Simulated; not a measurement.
## What other settings do to the phonons of LiIF (built on the sites of a database entry of CsBrF)

Which inputs matter for the phonons of LiIF (built on the sites of a database entry of CsBrF), and which break the run?

Method: DFT PBEsol, scalar-relativistic, plane waves, PAW.

The structure was built from a prototype and need not be the compound's stable phase.

## (1) Set-up

Symmetry: I4/mmm, No. 139, tetragonal system. Conventional cell: a = 3.770 Å, b = 3.770 Å, c = 18.768 Å, α = 90.00°, β = 90.00°, γ = 90.00°. Nearest to Li lie 1 F at 1.75 Å. Nearest to I lie 1 F at 2.55 Å and 1 I at 2.72 Å. F has 1 Li at 1.75 Å nearest. Farther neighbours and most contacts between anions are not listed.

## (2) Linear response at the zone centre

The cell comes from relaxations at this level that are not shown. The zone centre is the only wavevector solved here; it holds the modes that light can see, as far as symmetry allows. No field response is asked, and the gap on the mesh is small against the smearing.

Contents of input.yaml:

```yaml
crystal:
  lattice:
    - [-1.8848548393, 1.8848548393, 9.3838544563]
    - [1.8848548393, -1.8848548393, 9.3838544563]
    - [1.8848548393, 1.8848548393, -9.3838544563]
  atoms:
    - { symbol: Li, position: [0.6982081847, 0.6982081847, 0.0] }
    - { symbol: Li, position: [0.3017918153, 0.3017918153, 0.0] }
    - { symbol: I, position: [0.0723722315, 0.0723722315, 0.0] }
    - { symbol: I, position: [0.9276277685, 0.9276277685, 0.0] }
    - { symbol: F, position: [0.7915870333, 0.7915870333, 0.0] }
    - { symbol: F, position: [0.2084129667, 0.2084129667, 0.0] }
kpoints:
  mp_grid: { grid: [16, 16, 16] }
hamiltonian:
  xc: pbesol
scf:
  occupations: { method: methfessel_paxton, width: 0.2 }
output:
  eigenvalues: true
phonons:
  method: dfpt
```

Command:

```sh
$ dft run input.yaml --threads 8 --pin off --max-ram 14336MiB --backend cpu --events-out ev --progress --plain --runs-dir out
```

Numbers of over 12 decimals in the logs are rounded to 6 here.

The log of the run:

```text
zone centre: on kpoints.mp_grid the ground state, and the responses unless they are solved on pairs of k-points, stand on 621 of the mesh's 4096 k-points, reduced under 4 symmetry operations, with k and −k counted as one. Each operation leaves every solved displacement unchanged or reverses it
Engine: dft, aarch64-unknown-linux-gnu
Pseudopotentials: kind: paw
Pseudopotential: Li, paw, valence charge 3, recommended cutoff 420 eV (normal), Li.paw
Pseudopotential: I, paw, valence charge 17, recommended cutoff 420 eV (normal), I.paw
Pseudopotential: F, paw, valence charge 7, recommended cutoff 420 eV (normal), F.paw
Functional definition: PBEsol
  exchange = pbesol_x
  correlation = pbesol_c
Crystal: 6 atoms, lattice volume = 133.351 Å³
Basis set: ecut = 420 eV, 2611 PW (Γ), exchange–correlation on 144×144×144 points (8 copies of the dense FFT grid, shifted against one another)
Bands: 33, of which v1, the nominal top of the filled ones, is band 27 counted from 1 (26 counted from 0)
Symmetry: 16 space group operations
k-points: 621 of 4096 (irreducible under 4 space group operations, time reversal used)
Non-local potential: Li, projectors of the file, l = 0: 3, l = 1: 2, l = 2: 1
Non-local potential: I, projectors of the file, l = 0: 2, l = 1: 2, l = 2: 2, l = 3: 2
Non-local potential: F, projectors of the file, l = 0: 2, l = 1: 2, l = 2: 1
PAW form: soft (Blöchl's): semilocal exchange-correlation on the pseudo side does not see the compensation charge
PAW frozen core: I, regenerated for the run's functional, and the local potential with it (the file was generated under x = pbe(κ = 0.804, μ = 0.219515), c = pbe(β = 0.066725))
PAW frozen core: F, regenerated for the run's functional, and the local potential with it (the file was generated under x = pbe(κ = 0.804, μ = 0.219515), c = pbe(β = 0.066725))
PAW one-centre angular grid: Li, 110 points (default); XC on 64 Gauss nodes
PAW one-centre angular grid: I, 590 points (default); XC on 64 Gauss nodes
PAW one-centre angular grid: F, 110 points (default); XC on 64 Gauss nodes
Initial density: superposition of atomic densities (neutral atoms: chi_scale 0, normalization atom), corrected by the library's trained network
Initial wavefunctions: pseudopotential atomic-orbital guess
Functional: x = pbesol(κ = 0.804, μ = 0.123457), c = pbesol(β = 0.046)
SCF iter   1: F=—  HF=-16875.084462 eV  |F-HF|=—  |Δ(HF+E_count)|=         —  Δρ=8.13e-3  dr2=7.03e-2  ethr=1.77e-3  ⟨swp⟩=8.1  Hψ=98681  notcnv=0
preconditioner: auto → Resta (q_TF=auto, 2.347 Å⁻¹)  ε∞=3.9  [insulator: Δε(μ)=0.165 eV  Ē_g=9.621 eV  σ=0.200 eV  W_gap=0.64  n_scr=22 (ndim 8)  ℏωp=16.4 eV  f_vac=0.134  D(μ)=0.15/eV (n_scr^D=0)  ε∞_Penn≈3.9]
SCF iter   2: F=—  HF=-16875.066014 eV  |F-HF|=—  |Δ(HF+E_count)|=   1.84e-2  S|Δr|=    0.00e0  Δρ=2.62e-3  dr2=5.66e-3  ethr=1.30e-4  ⟨swp⟩=2.0  Hψ=33166  notcnv=0  defer=37
preconditioner: auto → Kerker (q_TF=auto, 2.347 Å⁻¹)  [metal: Δε(μ)=0.110 eV  Ē_g=9.707 eV  σ=0.200 eV  W_gap=0.44  n_scr=22 (ndim 8)  ℏωp=16.4 eV  f_vac=0.135  D(μ)=0.20/eV (n_scr^D=0)]
SCF iter   3: F=—  HF=-16875.064874 eV  |F-HF|=—  |Δ(HF+E_count)|=   1.14e-3  S|Δr|=    0.00e0  Δρ=8.82e-4  dr2=2.18e-3  ethr=1.05e-5  ⟨swp⟩=2.0  Hψ=28098  notcnv=0  defer=37
SCF iter   4: F=—  HF=-16875.064489 eV  |F-HF|=—  |Δ(HF+E_count)|=   3.85e-4  S|Δr|=    0.00e0  Δρ=3.75e-4  dr2=9.71e-4  ethr=4.04e-6  ⟨swp⟩=1.4  Hψ=20194  notcnv=0  defer=37
SCF iter   5: F=—  HF=-16875.064260 eV  |F-HF|=—  |Δ(HF+E_count)|=   2.29e-4  S|Δr|=    0.00e0  Δρ=1.60e-4  dr2=3.36e-4  ethr=1.80e-6  ⟨swp⟩=2.4  Hψ=25313  notcnv=0  defer=37
SCF iter   6: F=—  HF=-16875.064192 eV  |F-HF|=—  |Δ(HF+E_count)|=   6.80e-5  S|Δr|=    0.00e0  Δρ=1.08e-4  dr2=1.17e-4  ethr=6.22e-7  ⟨swp⟩=1.1  Hψ=19881  notcnv=0  defer=37
SCF iter   7: F=—  HF=-16875.064175 eV  |F-HF|=—  |Δ(HF+E_count)|=   1.68e-5  S|Δr|=    0.00e0  Δρ=5.28e-5  dr2=9.02e-6  ethr=2.16e-7  ⟨swp⟩=2.0  Hψ=22853  notcnv=0  defer=37
SCF iter   8: F=—  HF=-16875.064178 eV  |F-HF|=—  |Δ(HF+E_count)|=   2.94e-6  S|Δr|=    0.00e0  Δρ=2.20e-5  dr2=1.96e-6  ethr=1.67e-8  ⟨swp⟩=2.4  Hψ=35185  notcnv=0  defer=37
SCF iter   9: F=—  HF=-16875.064126 eV  |F-HF|=—  |Δ(HF+E_count)|=   5.16e-5  S|Δr|=    0.00e0  Δρ=8.86e-6  dr2=1.78e-7  ethr=3.62e-9  ⟨swp⟩=2.0  Hψ=26399  notcnv=0  defer=37
SCF iter  10: F=—  HF=-16875.064126 eV  |F-HF|=—  |Δ(HF+E_count)|=   2.34e-7  S|Δr|=    0.00e0  Δρ=3.72e-6  dr2=3.99e-8  ethr=3.30e-10  ⟨swp⟩=2.0  Hψ=35064  notcnv=0  defer=37
SCF iter  11: F=—  HF=-16875.064126 eV  |F-HF|=—  |Δ(HF+E_count)|=   7.16e-8  S|Δr|=    0.00e0  Δρ=1.59e-6  dr2=6.64e-9  ethr=7.39e-11  ⟨swp⟩=2.0  Hψ=28412  notcnv=0  defer=37
SCF iter  12: F=—  HF=-16875.064126 eV  |F-HF|=—  |Δ(HF+E_count)|=   9.27e-9  S|Δr|=    0.00e0  Δρ=1.43e-6  dr2=2.27e-9  ethr=1.23e-11  ⟨swp⟩=2.0  Hψ=29306  notcnv=0  defer=37
SCF iter  13: F=—  HF=-16875.064126 eV  |F-HF|=—  |Δ(HF+E_count)|=  3.64e-11  S|Δr|=    0.00e0  Δρ=7.31e-7  dr2=5.28e-10  ethr=4.20e-12  ⟨swp⟩=2.0  Hψ=28310  notcnv=0  defer=37
SCF iter  14: F=—  HF=-16875.064126 eV  |F-HF|=—  |Δ(HF+E_count)|=  1.09e-11  S|Δr|=    0.00e0  Δρ=1.46e-7  dr2=3.82e-11  ethr=1.00e-12  ⟨swp⟩=2.0  Hψ=27456  notcnv=0  defer=37
SCF iter  15: F=-16875.064126 eV  HF=-16875.064126 eV  |F-HF|=3.64e-12  |Δ(HF+E_count)|=  3.64e-11  S|Δr|=    0.00e0  Δρ=3.94e-8  dr2=2.83e-12  ethr=1.00e-12  ⟨swp⟩=12.9  Hψ=105666  notcnv=0
SCF 1 converged in 15 iterations: F = -16875.064126 eV  dr2 = 2.83e-12
  greatest PAW one-centre occupation: 1.000 electrons in one spin orbital (limit 2), on the Li atom at site 1 (counted from 0), in its partial waves of l = 0
DFPT response loops at Γ: preconditioner auto → Kerker (q_TF=auto, 2.347 Å⁻¹) (partly filled bands, converged f_vac=0.136); β = 1.00, the filter's whole step (`scf.mixing.beta` (0.50) is not read by the response loops under this deck's `scf.mixing.preconditioner`; to damp them name `kerker` or `kerker_dos`, under which they read `scf.mixing.beta`, and type it under 1.00, their step now; both keys bind the ground state too); Broyden in place of MSR1
SCF converged after 15 iterations
Stability not checked: this state was not tested for a lower state beside it, because cold or Methfessel-Paxton smearing, or corrected tetrahedra, fill the levels in a way that the test cannot read (fill_not_monotonic; see scf.lower_state_search)
Free energy (F): -16875.064126 eV
Harris-Foulkes:  -16875.064126 eV  (|F-HF|=3.64e-12)
Internal energy: -16875.067997 eV  (E = F + TS)
E sigma→0 (E₀):  -16875.065094 eV
Entropy (-TS):   0.003871 eV (0.645 meV/atom)
Fermi energy:    4.864877 eV
Step filling:    the computed levels leave a gap of 0.0812 eV = 0.4 smearing widths at the electron count; against every level under it full and every level over it empty, smearing changes F+E_penalty+E_count by +1.434 meV and its σ→0 estimate by +0.466 meV
--- Per-component energies (eV) ---
  E_band       = -1060.351655
  E_kinetic    = 833.999164
  E_local      = -5764.616569  (includes V_loc(G=0)·N_el)
  E_nonlocal   = -98.540913
  E_hartree    = 2719.797410
  E_xc         = -433.268610
  E_vxc        = -487.572152  (∫ρ·V_xc dr)
  E_paw        = -9896.168821  (= ΣΔE_a)
  E_vpaw       = -983.220007  (= ΣTr[D̂ρ^β])
  E_aug_tail   = 0.004045  (compensation charges beyond the density's cutoff)
  E_ewald      = -4237.182872
  E_core_change = 0.909169  (= ΣΔE_core)
  E_smearing   = 0.003871  (= −TS)
  E_closure    = -0.000000  (closes the sum)
  Σ components = -16875.064126   (vs F -16875.064126, Δ=0.00e0)
--- Band table (eV; the first three rows and the last of 621) ---
  k-point 0: bands = [... 23 lower, 3.0157, 3.0157, 4.4077, 4.4077, 5.2467, 7.5427, 8.9350, 9.1505, ... 2 higher]
  k-point 1: bands = [... 23 lower, 2.8354, 2.8815, 4.2111, 4.2769, 5.3165, 7.7045, 9.1667, 9.3364, ... 2 higher]
  k-point 2: bands = [... 23 lower, 2.4123, 2.5398, 3.7794, 3.9402, 5.4596, 8.0480, 9.7471, 9.8366, ... 2 higher]
  k-point 620: bands = [... 23 lower, 3.0080, 3.0080, 4.4072, 4.4072, 4.8707, 8.0555, 8.5630, 10.1931, ... 2 higher]
--- Phonons (Γ-DFPT): 6 representative perturbations + reference, on 621 of 4096 k-points (Σ response iterations 22) ---
  k mesh reduced under 4 symmetry operations, with k and −k counted as one. Each operation leaves every solved displacement unchanged or reverses it
  ASR residual: 1.554e-4 → 0.000e0 eV/Å²; symmetrization residual: 1.728e-6 eV/Å²
  ASR residual per site (eV/Å²): 7.69e-5 7.69e-5 1.36e-5 1.36e-5 1.55e-4 1.55e-4
  Γ frequencies (cm⁻¹): -236.00 -236.00 -200.13 -200.13 -6.02 -6.02 0.00 0.00 0.00 58.19 58.19 137.73 169.13 169.13 190.95 344.93 540.20 541.75
  non-analytic LO–TO correction: not included (Born effective charges unavailable; polar crystals: no LO–TO splitting at Γ)
```

Run time: 11 min. Hardware: 8 threads of Arm Neoverse V2, shared host; peak memory 8.8 GiB; 88 min of CPU time.

Numbers from this step:

```yaml
volume_per_atom: 22.23 Å³
gap_on_the_k_mesh: 0.08121 eV
sum_rule_residual_before_enforcement: 1.55e-4 eV/Å²
point_group: 4/mmm
highest_optical_mode_at_the_zone_centre_no_lo_to_term: 541.8 cm⁻¹
lowest_optical_zone_centre_mode: -236 cm⁻¹
```

Patterns of degenerate modes are one choice out of their space. Modes at Γ, with each element's share of the kinetic energy (negative means imaginary):

```csv
mode,frequency (cm⁻¹),symmetry,Li %,I %,F %
1,-236.0,Eu,71,0,29
2,-236.0,Eu,71,0,29
3,-200.1,Eg,72,0,28
4,-200.1,Eg,72,0,28
5,-6.0,Eu,24,17,59
6,-6.0,Eu,24,17,59
7,0.0,acoustic,5,83,12
8,0.0,acoustic,5,83,12
9,0.0,acoustic,5,83,12
10,58.2,Eg,1,98,2
11,58.2,Eg,1,98,2
12,137.7,A2u,21,17,62
13,169.1,Eg,27,2,70
14,169.1,Eg,27,2,70
15,190.9,A1g,2,95,4
16,344.9,A1g,18,5,76
17,540.2,A2u,74,0,26
18,541.8,A1g,80,0,20
```

Displacements in mode 1 (-236.0 cm⁻¹), the largest set to 1:
```
Li1  0.03  1.00  0.00
Li2  0.03  1.00  0.00
I3   0.00  0.00  0.00
I4   0.00  0.00  0.00
F5  -0.01 -0.38  0.00
F6  -0.01 -0.38  0.00
```

Displacements in mode 17 (540.2 cm⁻¹), the largest set to 1:
```
Li1  0.00  0.00  1.00
Li2  0.00  0.00  1.00
I3   0.00  0.00  0.00
I4   0.00  0.00  0.00
F5   0.00  0.00 -0.36
F6   0.00  0.00 -0.36
```

Before it was imposed, the acoustic sum rule was missed by 1.6e-4 eV/Å². Small misses are needed for a sound result but don't prove that mesh and cutoff are converged. The lowest optical mode is imaginary, 236.0i cm⁻¹, so the energy falls along it.

## (3) Test: a typed displacement of 0.3 Å

The change under test: a typed displacement of 0.3 Å. A short step drowns in force noise and a long one picks up anharmonic terms. Against the base run the input also has finite displacements, to which this key belongs, in place of linear response, in the unit cell and a cap on SCF iterations.

input.yaml: that of step 2 with these lines changed.

```diff
@@ -18,2 +18,3 @@
   occupations: { method: methfessel_paxton, width: 0.2 }
+  max_iter: 60
 output:
@@ -21,2 +22,4 @@
 phonons:
-  method: dfpt
+  method: fd
+  supercell: [1, 1, 1]
+  amplitude: 0.3
```

The log of the run:

```text
Engine: dft, aarch64-unknown-linux-gnu
Pseudopotentials: kind: paw
Pseudopotential: Li, paw, valence charge 3, recommended cutoff 420 eV (normal), Li.paw
Pseudopotential: I, paw, valence charge 17, recommended cutoff 420 eV (normal), I.paw
Pseudopotential: F, paw, valence charge 7, recommended cutoff 420 eV (normal), F.paw
Functional definition: PBEsol
  exchange = pbesol_x
  correlation = pbesol_c
Crystal: 6 atoms, lattice volume = 133.351 Å³
Basis set: ecut = 420 eV, 2611 PW (Γ), exchange–correlation on 144×144×144 points (8 copies of the dense FFT grid, shifted against one another)
Bands: 33, of which v1, the nominal top of the filled ones, is band 27 counted from 1 (26 counted from 0)
Symmetry: 16 space group operations
k-points: 349 of 4096
Non-local potential: Li, projectors of the file, l = 0: 3, l = 1: 2, l = 2: 1
Non-local potential: I, projectors of the file, l = 0: 2, l = 1: 2, l = 2: 2, l = 3: 2
Non-local potential: F, projectors of the file, l = 0: 2, l = 1: 2, l = 2: 1
PAW form: soft (Blöchl's): semilocal exchange-correlation on the pseudo side does not see the compensation charge
PAW frozen core: I, regenerated for the run's functional, and the local potential with it (the file was generated under x = pbe(κ = 0.804, μ = 0.219515), c = pbe(β = 0.066725))
PAW frozen core: F, regenerated for the run's functional, and the local potential with it (the file was generated under x = pbe(κ = 0.804, μ = 0.219515), c = pbe(β = 0.066725))
PAW one-centre angular grid: Li, 110 points (default); XC on 64 Gauss nodes
PAW one-centre angular grid: I, 590 points (default); XC on 64 Gauss nodes
PAW one-centre angular grid: F, 110 points (default); XC on 64 Gauss nodes
Initial density: superposition of atomic densities (neutral atoms: chi_scale 0, normalization atom), corrected by the library's trained network
Initial wavefunctions: pseudopotential atomic-orbital guess
Functional: x = pbesol(κ = 0.804, μ = 0.123457), c = pbesol(β = 0.046)
SCF iter   1: F=—  HF=-16875.084382 eV  |F-HF|=—  |Δ(HF+E_count)|=         —  Δρ=8.13e-3  dr2=7.03e-2  ethr=1.77e-3  ⟨swp⟩=8.1  Hψ=55534  notcnv=0
preconditioner: auto → Resta (q_TF=auto, 2.347 Å⁻¹)  ε∞=3.9  [insulator: Δε(μ)=0.165 eV  Ē_g=9.621 eV  σ=0.200 eV  W_gap=0.64  n_scr=22 (ndim 8)  ℏωp=16.4 eV  f_vac=0.134  D(μ)=0.15/eV (n_scr^D=0)  ε∞_Penn≈3.9]
SCF iter   2: F=—  HF=-16875.065963 eV  |F-HF|=—  |Δ(HF+E_count)|=   1.84e-2  S|Δr|=    0.00e0  Δρ=2.62e-3  dr2=5.65e-3  ethr=1.30e-4  ⟨swp⟩=2.0  Hψ=18662  notcnv=0  defer=25
preconditioner: auto → Kerker (q_TF=auto, 2.347 Å⁻¹)  [metal: Δε(μ)=0.110 eV  Ē_g=9.707 eV  σ=0.200 eV  W_gap=0.44  n_scr=22 (ndim 8)  ℏωp=16.4 eV  f_vac=0.135  D(μ)=0.20/eV (n_scr^D=0)]
SCF iter   3: F=—  HF=-16875.064833 eV  |F-HF|=—  |Δ(HF+E_count)|=   1.13e-3  S|Δr|=    0.00e0  Δρ=8.81e-4  dr2=2.18e-3  ethr=1.05e-5  ⟨swp⟩=2.0  Hψ=15784  notcnv=0  defer=25
SCF iter   4: F=—  HF=-16875.064450 eV  |F-HF|=—  |Δ(HF+E_count)|=   3.83e-4  S|Δr|=    0.00e0  Δρ=3.75e-4  dr2=9.70e-4  ethr=4.04e-6  ⟨swp⟩=1.4  Hψ=11347  notcnv=0  defer=25
SCF iter   5: F=—  HF=-16875.064219 eV  |F-HF|=—  |Δ(HF+E_count)|=   2.31e-4  S|Δr|=    0.00e0  Δρ=1.60e-4  dr2=3.36e-4  ethr=1.80e-6  ⟨swp⟩=2.4  Hψ=14247  notcnv=0  defer=25
SCF iter   6: F=—  HF=-16875.064152 eV  |F-HF|=—  |Δ(HF+E_count)|=   6.73e-5  S|Δr|=    0.00e0  Δρ=1.08e-4  dr2=1.17e-4  ethr=6.21e-7  ⟨swp⟩=1.1  Hψ=11175  notcnv=0  defer=25
SCF iter   7: F=—  HF=-16875.064135 eV  |F-HF|=—  |Δ(HF+E_count)|=   1.67e-5  S|Δr|=    0.00e0  Δρ=5.28e-5  dr2=8.95e-6  ethr=2.16e-7  ⟨swp⟩=2.0  Hψ=12906  notcnv=0  defer=25
SCF iter   8: F=—  HF=-16875.064177 eV  |F-HF|=—  |Δ(HF+E_count)|=   4.15e-5  S|Δr|=    0.00e0  Δρ=2.17e-5  dr2=1.94e-6  ethr=1.66e-8  ⟨swp⟩=2.3  Hψ=20031  notcnv=0  defer=25
SCF iter   9: F=—  HF=-16875.064126 eV  |F-HF|=—  |Δ(HF+E_count)|=   5.06e-5  S|Δr|=    0.00e0  Δρ=8.71e-6  dr2=1.72e-7  ethr=3.59e-9  ⟨swp⟩=2.0  Hψ=14867  notcnv=0  defer=25
SCF iter  10: F=—  HF=-16875.064126 eV  |F-HF|=—  |Δ(HF+E_count)|=   2.38e-7  S|Δr|=    0.00e0  Δρ=3.78e-6  dr2=3.99e-8  ethr=3.19e-10  ⟨swp⟩=2.0  Hψ=19780  notcnv=0  defer=25
[...]
SCF 1 converged in 12 iterations: F = -16875.064126 eV  dr2 = 8.18e-10
[...]
Symmetry: 2 space group operations
k-points: 1098 of 4096 (time reversal used)
[...]
SCF 2 converged in 17 iterations: F = -16875.021942 eV  dr2 = 5.69e-11
Symmetry: 8 space group operations
k-points: 349 of 4096 (time reversal used)
[...]
```

Run time: 2.1 min. Hardware: 8 threads; peak memory 3.9 GiB.

The run was cut off at the time limit after its SCF cycle had converged; no result of it is taken.

The program's message: “Warning: RAYON”

The fault put into the input: a displacement far too long.

(Continued in part 2 of 2.)

[Logs are printed without paths, hosts, clocks, repeated set-up lines and the standing remarks that a program may print on its own settings, such as how far it seeks lower states.]

[Hosts, paths, dates, database ids (printed as entryN), source tags and the programs' standing remarks are cut or masked in the printed files.]
